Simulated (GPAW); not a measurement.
# N K-edge XANES of wurtzite (AlN)₁₋ₓ(ScN)ₓ at x = 0.5

What does the N K edge look like in wurtzite (AlN)₁₋ₓ(ScN)ₓ at x = 0.5?

Method: X-ray absorption from dipole matrix elements to empty bands, plane-wave PAW PBE, in GPAW 26.7.0.

## 1. Set-up

The cell holds 16 atoms: 4 Sc, 8 N and 4 Al. Its edges and angles: a = 6.602 Å, b = 5.718 Å, c = 5.281 Å, α = 90.0°, β = 90.0°, γ = 90.0°. 16-atom wurtzite cell, 4 of 8 Al sites taken by Sc at random, lattice constants typed for the ends and interpolated (Vegard).

Coordinates:

```xyz
16
Lattice="6.6020 0.0000 0.0000 0.0000 5.7175 0.0000 0.0000 0.0000 5.2810" Properties=species:S:1:pos:R:3 pbc="T T T"
Sc    0.0229    5.7160    0.0031
N     0.0068    1.8962    0.6457
Al    0.0095    1.8957    2.6371
N     6.5854    5.7148    3.2500
Al    1.6374    2.8716    0.0047
N     1.6365    4.7630    0.6231
Sc    1.6729    4.7537    2.6347
N     1.6609    2.8534    3.2803
Al    3.2898    0.0066    5.2633
N     3.2942    1.9176    0.6253
Al    3.2877    1.8879    2.6374
N     3.3141    5.7066    3.2696
Sc    4.9628    2.8624    0.0003
N     4.9617    4.7500    0.6370
Sc    4.9425    4.7460    2.6418
N     4.9762    2.8744    3.2814
```

## 2. Relaxation

Bond lengths around the absorber set the edge shape, so the atoms are relaxed before any spectrum.

The input, relax.py:

```python
import numpy as np
from ase import Atoms
from ase.parallel import parprint, paropen
from gpaw import GPAW, PW, FermiDirac, Mixer, MixerDif, setup_paths
from ase.optimize import BFGS

atoms = Atoms('ScNAlNAlNScNAlNAlNScNScN',
    cell=[[6.602, 0, 0],
     [0, 5.7175, 0],
     [0, 0, 5.281]],
    scaled_positions=[[0.003465, 0.999741, 0.000594],
     [0.00103, 0.331642, 0.122264],
     [0.001434, 0.33156, 0.49935],
     [0.997483, 0.999529, 0.615413],
     [0.248012, 0.502242, 0.000882],
     [0.247875, 0.833055, 0.117988],
     [0.253398, 0.831435, 0.498894],
     [0.251568, 0.499071, 0.621159],
     [0.498303, 0.001162, 0.996654],
     [0.498972, 0.335383, 0.118397],
     [0.497982, 0.330191, 0.499408],
     [0.501979, 0.998088, 0.619132],
     [0.751706, 0.500643, 0.000062],
     [0.751548, 0.830781, 0.120615],
     [0.748633, 0.830085, 0.500237],
     [0.753744, 0.502735, 0.621357]],
    pbc=True)
atoms.calc = GPAW(legacy_gpaw=True, mode=PW(500, force_complex_dtype=True), xc='PBE', setups={},
    kpts={'size': (3, 3, 3), 'gamma': True}, occupations=FermiDirac(0.08),
    charge=0, mixer=Mixer(0.1, 5, 50), maxiter=150,
    convergence={'density': 0.0001, 'eigenstates': 1e-6}, txt='relax.txt')
steps = []
opt = BFGS(atoms, logfile='-')
opt.attach(lambda: steps.append([atoms.get_potential_energy(), float(np.linalg.norm(atoms.get_forces(), axis=1).max())]))
done = opt.run(fmax=0.05, steps=30)
out = dict(done=bool(done), steps=steps, frac=atoms.get_scaled_positions().tolist())
import json
with paropen('out.json', 'w') as f:
    json.dump(out, f)
```

The run is started by

```bash
> OMP_NUM_THREADS=1 mpirun -n 4 gpaw python relax.py
```

Numbers of over 12 decimals in the logs are rounded to 6 here.

Output:

```text
Input parameters:
  convergence: {density: 0.0001,
                eigenstates: 1e-06}
  kpts: {gamma: True,
         size: (3, 3, 3)}
  maxiter: 150
  mixer: {backend: pulay,
          beta: 0.1,
          method: separate,
          nmaxold: 5,
          weight: 50}
  mode: {ecut: 500.0,
         force_complex_dtype: True,
         name: pw}
  occupations: {fixmagmom: False,
                name: fermi-dirac,
[...]
Forces in eV/Ang:
[...]
14 Sc    0.02294   -0.02703    0.00326
 15 N    -0.02548   -0.00059    0.00741
Step     Time          Energy          fmax
BFGS:    0 03:33:29     -117.720954        3.350885
BFGS:    1 03:33:57     -118.524243        2.360990
BFGS:    2 03:34:30     -119.463215        0.783705
BFGS:    3 03:34:53     -119.514366        0.582483
[...]
BFGS:   11 03:37:42     -119.596755        0.062022
BFGS:   12 03:37:58     -119.597177        0.042245
[key lines of the parts left out:]
Converged after 7 iterations.
Dipole moment: (-10.774826, -7.885204, -7.863339) |e|*Ang
Free energy:   -119.597177
Fermi level: 7.04941
```

Wall time 5.8 min (4 MPI ranks of Intel Xeon at 2.70GHz, shared host); peak memory 0.32 GiB.

In 12 steps the energy fell by 1876 meV (energies extrapolated to zero smearing) and the largest force to 0.042 eV/Å. Atom 6 (N; the text counts from 1, the script from 0) is among those that moved most, by 0.20 Å.

## 3. Ground state of the crystal

A plain self-consistent run shows whether there is a gap, which decides the set-up of the core-hole run.

The input, scf.py:

```python
import numpy as np
from ase import Atoms
from ase.parallel import parprint, paropen
from gpaw import GPAW, PW, FermiDirac, Mixer, MixerDif, setup_paths
from gpaw.test import gen
setup_paths.insert(0, '.')
gen('N', name='nch1s', xcname='PBE', corehole=(1, 0, 0), write_xml=True)
from gpaw.mpi import world
world.barrier()

atoms = Atoms('ScNAlNAlNScNAlNAlNScNScN',
    cell=[[6.602, 0, 0],
     [0, 5.7175, 0],
     [0, 0, 5.281]],
    scaled_positions=[[0.0093019, 0.0099646, 0.0028129],
     [0.0158124, 0.3547569, 0.1357525],
     [0.0054882, 0.3375787, 0.4990546],
     [0.003861, 0.0181311, 0.6012335],
     [0.2562156, 0.491856, 0.0017088],
     [0.2685005, 0.8153028, 0.0992098],
     [0.2560735, 0.8256659, 0.5038542],
     [0.2521039, 0.4767903, 0.6344016],
     [0.4948135, 0.0031904, 0.9982033],
     [0.4810835, 0.3149619, 0.1344991],
     [0.4938173, 0.3257794, 0.5018328],
     [0.4972429, 0.0188128, 0.6366815],
     [0.742877, 0.4946581, 0.0079445],
     [0.7376875, 0.8489715, 0.1006387],
     [0.745846, 0.8397317, 0.5030619],
     [0.7476151, 0.4801072, 0.5993334]],
    pbc=True)
atoms.calc = calc = GPAW(legacy_gpaw=True, mode=PW(500, force_complex_dtype=True), xc='PBE', setups={1: 'nch1s'},
    kpts={'size': (4, 5, 5), 'gamma': True}, occupations=FermiDirac(0.05),
    charge=0, mixer=Mixer(0.1, 5, 50), maxiter=150,
    convergence={'density': 0.0001, 'eigenstates': 1e-6}, txt='scf.txt')
energy = atoms.get_potential_energy() + calc.get_reference_energy()
ef = calc.get_fermi_level()
out = dict(energy=energy, fermi=ef, forces=atoms.get_forces().tolist())
parprint(f'all-electron energy {energy:.4f} eV, Fermi level {ef:.4f} eV')
ev = np.array([[calc.get_eigenvalues(k, s) for k in range(len(calc.get_ibz_k_points()))] for s in range(calc.get_number_of_spins())])
out['homo'], out['lumo'], out['counts'] = ev[ev < ef].max(), ev[ev > ef].min(), sorted(set((ev < ef).sum((0, 2)).tolist()))
out['filled'] = (ev[:, 0] < ef).sum(1).tolist()
import json
with paropen('out.json', 'w') as f:
    json.dump(out, f)
```

The run is started by

```bash
> OMP_NUM_THREADS=1 mpirun -n 4 gpaw python scf.py
```

Output:

```text
Input parameters:
  convergence: {density: 0.0001,
                eigenstates: 1e-06}
  kpts: {gamma: True,
         size: (4, 5, 5)}
  maxiter: 150
  mixer: {backend: pulay,
          beta: 0.1,
          method: separate,
          nmaxold: 5,
          weight: 50}
  mode: {ecut: 500.0,
         force_complex_dtype: True,
         name: pw}
  occupations: {fixmagmom: False,
                name: fermi-dirac,
                width: 0.05}
  setups: {1: nch1s}
  xc: PBE

Initialize ...

[... PAW data sets ...]

Reference energy: -121422.997668  # eV

Spin-paired calculation

[... convergence settings ...]
Symmetries present (total): 1
  [... symmetry matrices ...]

100 k-points: 4 x 5 x 5 Monkhorst-Pack grid + [1/8,0.000000,0.000000]
51 k-points in the irreducible part of the Brillouin zone
       k-points in crystal coordinates                weights
   0:     0.00000000    0.00000000    0.00000000          1/100
   1:     0.00000000    0.00000000    0.20000000          2/100
   2:     0.00000000    0.00000000    0.40000000          2/100
   3:     0.00000000    0.20000000   -0.40000000          2/100
   4:     0.00000000    0.20000000   -0.20000000          2/100
   5:     0.00000000    0.20000000    0.00000000          2/100
   6:     0.00000000    0.20000000    0.20000000          2/100
   7:     0.00000000    0.20000000    0.40000000          2/100
   8:     0.00000000    0.40000000   -0.40000000          2/100
   9:     0.00000000    0.40000000   -0.20000000          2/100
          ...
  50:     0.50000000    0.40000000    0.40000000          2/100

Wave functions: Plane wave expansion
  Cutoff energy: 500.000 eV
  Number of coefficients (min, max): 5029, 5096
  Pulay-stress correction: 0.000000 eV/Ang^3 (de/decut=0.000000)
  Using FFTW library
  Wavefunction extrapolation:
    Improved wavefunction reuse through dual PAW basis

Occupation numbers: Fermi-Dirac:
  width: 0.0500  # eV

Eigensolver
   Davidson(niter=2)

Densities:
  Coarse grid: 35*30*28 grid
  Fine grid: 70*60*56 grid
  Total Charge: 0.000000

Density mixing:
  Method: separate
  Backend: pulay
  Linear mixing parameter: 0.1
  old densities: 5
  Width of damping distribution: 1.1
  Damping of long wavelength oscillations: 50

[... Hamiltonian set-up ...]
Number of atoms: 16
Number of atomic orbitals: 100
Number of bands in calculation: 62
Number of valence electrons: 96
Bands to converge: occupied

... initialized

Initializing position-dependent things.

Density initialized from atomic densities
Creating initial wave functions:
  62 bands from LCAO basis set

Positions:
   0 Sc     0.061411    0.056973    0.014855    ( 0.0000,  0.0000,  0.0000)
   1 N      0.104393    2.028323    0.716909    ( 0.0000,  0.0000,  0.0000)
   2 Al     0.036233    1.930106    2.635507    ( 0.0000,  0.0000,  0.0000)
   3 N      0.025490    0.103665    3.175114    ( 0.0000,  0.0000,  0.0000)
   4 Al     1.691535    2.812187    0.009024    ( 0.0000,  0.0000,  0.0000)
   5 N      1.772640    4.661494    0.523927    ( 0.0000,  0.0000,  0.0000)
   6 Sc     1.690597    4.720745    2.660854    ( 0.0000,  0.0000,  0.0000)
[...]
13 N      4.870213    4.853995    0.531473    ( 0.0000,  0.0000,  0.0000)
  14 Sc     4.924075    4.801166    2.656670    ( 0.0000,  0.0000,  0.0000)
  15 N      4.935755    2.745013    3.165080    ( 0.0000,  0.0000,  0.0000)

Unit cell:
           periodic     x           y           z      points  spacing
  1. axis:    yes    6.602000    0.000000    0.000000    35     0.1886
  2. axis:    yes    0.000000    5.717500    0.000000    30     0.1906
  3. axis:    yes    0.000000    0.000000    5.281000    28     0.1886

  Lengths:   6.602000   5.717500   5.281000
  Angles:   90.000000  90.000000  90.000000

Effective grid spacing dv^(1/3) = 0.1893

iter:   1  -136.516227
iter:   2  -127.008927   +0.08  -0.72
iter:   3  -118.495226   +0.55  -0.82
iter:   4  -119.250770   -0.18  -1.29
iter:   5  -125.683587   -0.18  -1.27
iter:   6  -119.287888   -0.06  -1.06
iter:   7  -120.006539   -0.28  -2.07
iter:   8  -119.901460   -0.86  -1.69
[...]
iter:  13  -119.537462   -1.12  -1.77
iter:  14  -119.576265   -1.51  -2.36
iter:  15  -119.593124   -2.00  -2.47
iter:  16  -119.597666c  -2.43  -2.58
iter:  17  -119.600136c  -2.66  -2.94
iter:  18  -119.601581c  -2.97  -3.10
iter:  19  -119.601069c  -3.59  -3.01
iter:  20  -119.601453c  -3.94  -3.11
iter:  21  -119.601202c  -3.55  -3.02
iter:  22  -119.600953c  -4.50  -3.35
iter:  23  -119.600964c  -5.04  -3.55
iter:  24  -119.600992c  -4.68  -3.59
iter:  25  -119.600973c  -5.05  -3.80
iter:  26  -119.600964c  -5.96  -4.08c
iter:  27  -119.600964c  -6.23c -4.37c

Converged after 27 iterations.

Dipole moment: (-10.774833, -7.885282, -7.863137) |e|*Ang

Energy contributions relative to reference atoms: (reference = -121422.997668)

Kinetic:        +74.771512
Potential:      -68.901570
External:        +0.000000
XC:            -125.484768
Entropy (-ST):   -0.000000
Local:           +0.013863
SIC:             +0.000000
--------------------------
Free energy:   -119.600964
Extrapolated:  -119.600964

Showing only first 2 kpts
 Kpt  Band  Eigenvalues  Occupancy
  0    46      5.08037    2.00000
  0    47      5.21705    2.00000
  0    48      8.65121    0.00000
  0    49      8.87840    0.00000

  1    46      5.14322    2.00000
  1    47      5.23300    2.00000
  1    48      8.78746    0.00000
  1    49      9.06073    0.00000

Fermi level: 6.88149

Gap: 3.291 eV
Transition (v -> c):
  (s=0, k=48, n=47, [0.50, 0.40, 0.00]) -> (s=0, k=0, n=48, [0.00, 0.00, 0.00])
Direct/indirect transitions are different
Direct gap: 3.398 eV
Transition at: (s=0, k=48, n=47, [0.50, 0.40, 0.00])

Forces in eV/Ang:
  0 Sc    0.02948    0.00249    0.00714
  1 N    -0.00526    0.00452    0.00489
  2 Al   -0.01428    0.00689   -0.00150
  3 N     0.00292   -0.01672    0.00689
  4 Al   -0.02880   -0.01902    0.00541
  5 N     0.01530   -0.01051   -0.00628
  6 Sc   -0.00332    0.01515    0.04230
[...]
13 N     0.02548    0.00786    0.00126
 14 Sc    0.02153   -0.02753    0.00429
 15 N    -0.02724   -0.00368    0.00804
Scalar-relativistic atomic PBE calculation for N (Nitrogen, Z=7)
Core hole in 1s state (1s occupation: 2.0)
300 radial gridpoints.
|------------------------------------------------|
|------------------------------------------------|
[... the atom generator's iteration count ...]

Energy contributions:
-------------------------
Kinetic:      +54.339986
XC:            -6.566540
Potential:   -102.225710
-------------------------
Total:        -54.452265

state      eigenvalue         ekin         rmax
-----------------------------------------------
1s^2.0 :   -14.137683    22.057244        0.148
2s^2.0 :    -0.682897     2.376541        1.013
2p^3.0 :    -0.260504     1.824138        0.974
-----------------------------------------------
(units: Bohr and Hartree)

Generating PAW setup
Kinetic energy of the core from tauc = 44.141722
Cutoffs:
rc(s)=1.140
rc(p)=1.000
rc(d)=1.090
rc(vbar)=1.120
rc(comp)=1.090
rc(nct)=1.140

Kinetic energy of the core states: 44.114489
Charge: 0.0
Core electrons: 2.0
Valence electrons: 5.0
Pseudo-core charge: 0.012446
Shape function alpha=8.417
Pseudo-electron charge 5.019651
state    eigenvalue         norm
--------------------------------
2s(2) :    -0.682897     1.073459
*s    :     0.317103
2p(3) :    -0.260504     0.953429
*p    :     0.739496
*d    :     0.000000
--------------------------------

Diagonalizing with gridspacing h=0.050

state   all-electron     PAW
-------------------------------
2s:      -0.682897    -0.683965
2p:      -0.260504    -0.262602
*d:                    0.047814
*f:                    0.075943
-------------------------------
all-electron energy -121542.5986 eV, Fermi level 6.8815 eV
```

The job ended after 3.6 min (4 MPI ranks; peak memory 0.4 GiB; 14 min of CPU time).

The mesh shows a gap of 3.29 eV. The excited electron is kept all the same, so that all members of the series, with or without a gap, are treated alike.

## 4. Reference energy of the cell

The photon energy needs a difference of total energies, so the cell and mesh of the coming hole run are first run without a hole.

Changes to scf.py since step 3:

```diff
@@ -32,3 +32,3 @@
 atoms.calc = calc = GPAW(legacy_gpaw=True, mode=PW(500, force_complex_dtype=True), xc='PBE', setups={1: 'nch1s'},
-    kpts={'size': (4, 5, 5), 'gamma': True}, occupations=FermiDirac(0.05),
+    kpts={'size': (3, 3, 3), 'gamma': True}, occupations=FermiDirac(0.02),
     charge=0, mixer=Mixer(0.1, 5, 50), maxiter=150,
```

Output:

```text
Input parameters:
  convergence: {density: 0.0001,
                eigenstates: 1e-06}
  kpts: {gamma: True,
         size: (3, 3, 3)}
  maxiter: 150
  mixer: {backend: pulay,
          beta: 0.1,
          method: separate,
          nmaxold: 5,
          weight: 50}
  mode: {ecut: 500.0,
         force_complex_dtype: True,
         name: pw}
  occupations: {fixmagmom: False,
                name: fermi-dirac,
[...]
2s(2) :    -0.682897     1.073459
*s    :     0.317103
2p(3) :    -0.260504     0.953429
*p    :     0.739496
*d    :     0.000000
--------------------------------

Diagonalizing with gridspacing h=0.050

state   all-electron     PAW
-------------------------------
2s:      -0.682897    -0.683965
2p:      -0.260504    -0.262602
*d:                    0.047814
*f:                    0.075943
-------------------------------
all-electron energy -121542.5948 eV, Fermi level 6.1909 eV
[key lines of the parts left out:]
Converged after 26 iterations.
Dipole moment: (-10.775122, -7.886047, -7.862741) |e|*Ang
Free energy:   -119.597084
Fermi level: 6.19087
```

It took 64 s on 4 MPI ranks; peak memory 0.31 GiB.

Reference energy: -121542.595 eV with the cores included.

(Continued in part 2 of 3.)

[Banner, clock and machine lines of the logs are left out without a mark of their own.]

[Logs are printed without paths, hosts, clocks, repeated set-up lines and the standing remarks that a program may print on its own settings, such as how far it seeks lower states.]

[Hosts, paths, dates, database ids (printed as entryN), source tags and the programs' standing remarks are cut or masked in the printed files.]

[Lists of maxima count a maximum above −3 eV only where it reaches 4 % of the highest in the window and stands out from its surroundings by 2 % of it (1.5 % where it reaches 55 %); shoulders and weaker maxima are passed over, and of the rest the first, up to two pre-edge ones and the few strongest are named.]
